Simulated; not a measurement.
# NiTe2 in the CdI2 structure: parallel and opposed starts

Aim: find out whether NiTe2 in the CdI2 structure keeps magnetic moments.

Calculated with an electronic-structure code; PBE with U = 5.7 eV on Ni d, ortho-atomic projectors; plane waves, U on orthogonalised atomic orbitals unless named otherwise, collinear spin, no spin–orbit coupling.

Most raw output is cut from this account.

## 1. Starting point

It takes space group P-3m1 (No. 164, trigonal). The conventional cell has a = 3.837 Å, b = 3.837 Å, c = 5.091 Å, α = 90.00°, β = 90.00°, γ = 120.00°. Nearest to Ni lie 6 Te at 2.57 Å. Nearest to Te lie 3 Ni at 2.57 Å. CdI2 prototype, lattice guessed from radii. Farther neighbours and most contacts between anions are not listed.

This cell was built for the study (CdI2 prototype, lattice guessed from radii), not taken from an experiment; the compound need not form in this structure.

The cell was relaxed beforehand under PBE with U = 4.8 eV on Ni d, ortho-atomic projectors, D3(BJ) dispersion, from parallel moments.

## 2. Probe run

One run in the crystal's own cell, under PBE with U = 5.7 eV on Ni d, ortho-atomic projectors, shows which elements keep a moment. Transition or f elements with 0.3 μB or more enter the spin model; moments induced on other atoms do not.

File input.yaml:

```yaml
crystal:
  lattice:
    - [3.837440241, 0.0, 0.0]
    - [-1.918720121, 3.323320734, 0.0]
    - [0.0, 0.0, 5.090594536]
  atoms:
    - { symbol: Ni, position: [0.0, 0.0, 0.0], spin: 2.0 }
    - { symbol: Te, position: [0.333333333, 0.666666667, 0.256093925] }
    - { symbol: Te, position: [0.666666667, 0.333333333, 0.743906075] }
magnetization:
  spin_polarized: true
kpoints:
  mp_grid: { grid: [8, 8, 5] }
hamiltonian:
  xc: pbe
  hubbard:
    sites: [{ species: Ni, l: d, u_eff: 5.7 }]
    projectors: ortho-atomic
scf:
  occupations: { method: fermi_dirac, width: 0.05 }
output:
  eigenvalues: true
```

On the command line:

```sh
$ dft run input.yaml --threads 4 --pin off --max-ram 8192MiB --backend cpu --events-out ev --progress --plain --runs-dir out
```

Elapsed: 63 s, on 4 threads of Intel Xeon at 2.70GHz, shared host; peak memory 0.89 GiB; 3.7 min of CPU time.

No atom keeps a moment above 0.05 μB.

The run ends non-magnetic; no element reaches 0.3 μB.

## 3. Parallel start

The parallel start is run again with a narrower occupation width, which is kinder to small moments.

Edit input.yaml of step 2 so:

```diff
@@ -19,3 +19,3 @@
 scf:
-  occupations: { method: fermi_dirac, width: 0.05 }
+  occupations: { method: fermi_dirac, width: 0.04 }
 output:
```

Elapsed: 53 s, on 4 threads; peak memory 0.88 GiB; 3.2 min of CPU time.

No atom keeps a moment above 0.05 μB.

The run ends non-magnetic.

## 4. Compensated q=(0,0,1/2) +− start

Some crystals lose a parallel moment but keep an opposed one, so this pattern is tried.

input.yaml, the sections that differ from step 3:

```yaml
crystal:
  lattice:
    - [3.837440241, 0.0, 0.0]
    - [-1.918720121, 3.323320734, 0.0]
    - [0.0, 0.0, 10.181189072]
  atoms:
    - { symbol: Ni, position: [0.0, 0.0, 0.0], spin: 2.0 }
    - { symbol: Ni, position: [0.0, 0.0, 0.5], spin: -2.0 }
    - { symbol: Te, position: [0.333333333, 0.666666667, 0.1280469625] }
    - { symbol: Te, position: [0.333333333, 0.666666667, 0.6280469625] }
    - { symbol: Te, position: [0.666666667, 0.333333333, 0.3719530375] }
    - { symbol: Te, position: [0.666666667, 0.333333333, 0.8719530375] }
kpoints:
  mp_grid: { grid: [8, 8, 3] }
output:
  eigenvalues: true
  write_density: true
  write_potential: true
  elf: true
  volumetric_format: npy
# magnetization, hamiltonian, scf: as in step 3
```

Wall time 2 min (4 threads); peak memory 1.6 GiB; 7.4 min of CPU time.

Spin moment in the sphere by atom:

```tsv
atom	spin moment in the sphere (μB)
Ni1	-0.182
Ni2	-0.182
Te3	0.002
Te4	0.002
Te5	0.002
Te6	0.002
```

The run ends ferromagnetic.

## 5. Compensated q=(0,1/2,0) +− start

This run holds the same structure in another cell (b 3.837 → 7.675 Å, c 10.181 → 5.091 Å).

input.yaml, the sections that differ from step 4:

```yaml
crystal:
  lattice:
    - [3.837440241, 0.0, 0.0]
    - [-3.837440242, 6.646641468, 0.0]
    - [0.0, 0.0, 5.090594536]
  atoms:
    - { symbol: Ni, position: [0.0, 0.0, 0.0], spin: 2.0 }
    - { symbol: Ni, position: [0.0, 0.5, 0.0], spin: -2.0 }
    - { symbol: Te, position: [0.333333333, 0.3333333335, 0.256093925] }
    - { symbol: Te, position: [0.333333333, 0.8333333335, 0.256093925] }
    - { symbol: Te, position: [0.666666667, 0.1666666665, 0.743906075] }
    - { symbol: Te, position: [0.666666667, 0.6666666665, 0.743906075] }
kpoints:
  mp_grid: { grid: [8, 4, 5] }
output:
  eigenvalues: true
# magnetization, hamiltonian, scf: as in step 4
```

Elapsed: 2.8 min, on 4 threads; peak memory 2.6 GiB; 11 min of CPU time.

No atom keeps a moment above 0.05 μB.

The run ends non-magnetic.

## 6. What came out

```
start “parallel +”                 : non-magnetic, largest moment 0 μB, 0.0 meV an atom
start “compensated q=(0,0,1/2) +−” : ferromagnetic, largest moment 0.182 μB, 1.4 meV an atom
start “compensated q=(0,1/2,0) +−” : non-magnetic, largest moment 0 μB, 0.0 meV an atom
```

NiTe2 in the CdI2 structure kept no moment of 0.3 μB in the first parallel run. Of the further starts the lowest ends non-magnetic. Moments of this size hang on the mesh and the occupation width. Energies are taken at zero occupation width, and those of different cells carry their own mesh errors. The cell was built from a prototype and relaxed; a distortion that needs a larger cell, or another structure that the compound may prefer, is not captured.

[Logs and program files are shortened in this print: banners, set-up blocks, solver, clock and traceback lines can be left out without a mark of their own.]

[Logs are printed without paths, hosts, clocks, repeated set-up lines and the standing remarks that a program may print on its own settings, such as how far it seeks lower states.]

[Hosts, paths, dates, database ids (printed as entryN), source tags and the programs' standing remarks are cut or masked in the printed files.]

[Where a cell is said to come from a database of computed structures, the database is the Materials Project.]
